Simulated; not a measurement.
# The potential step between two gates: F-SiC-H chair bilayer, AA

Two oppositely charged gates put a neutral stack in a displacement field D. The voltage between them is D/ε₀ times an electrical distance, shorter than the real one because the stack screens.

How it was computed: unnamed code, plane waves with PAW datasets (the program's set soft_2), PBE-D3(BJ); isolated slab, charged sheets 4 Å from the outer atoms behind model barriers, atoms held. Voltages count from the uncharged case.

```
  run  D/ε₀ (V/nm)  step in an electron's potential, upper less lower gate (eV)
run 1       −1.810                                                       −1.567
run 2        0.000                                                        0.000
run 3        0.905                                                        0.647
run 4        1.810                                                        1.278
run 5        2.714                                                        1.900
run 6        3.619                                                            ?
```

Q: Estimate the withheld value from the rows shown.

A least-squares line through the 5 rows shown has slope 0.7640 and intercept −0.1014; no row lies more than 0.101 eV off it. The size of the slope, 0.764 nm, is the electrical distance; the sheets are 1.663 nm apart, and screening reaches beyond the outer atoms. At 3.619 it gives 0.7640 × 3.619 + (−0.1014) = 2.664 eV, beyond the rows fitted. Rounding and scatter of the rows alone allow about ±0.130 eV there.

The run itself gives 2.515 eV: a miss of −0.149 eV, or 5.9 % of the value. Screening changes with the field.

**Limits.** The gates are model sheets, not atoms.

Measured cost of this study's runs, whether or not they are used above (PBE-D3(BJ), SiHCF, 8 atoms, cutoff 420 eV), all on 4 threads of Arm Neoverse V2, shared host:

| run | k-mesh | runs | wall time |
| --- | --- | --- | --- |
| cell relaxation | 12×12×1 | 1 | 52 s |
| SCF, bands and DOS | 30×30×1 | 3 | 45 to 51 s each |
| SCF and bands | 30×30×1 | 3 | 50 to 52 s each |

[Logs are printed without paths, hosts, clocks, repeated set-up lines and the standing remarks that a program may print on its own settings, such as how far it seeks lower states.]
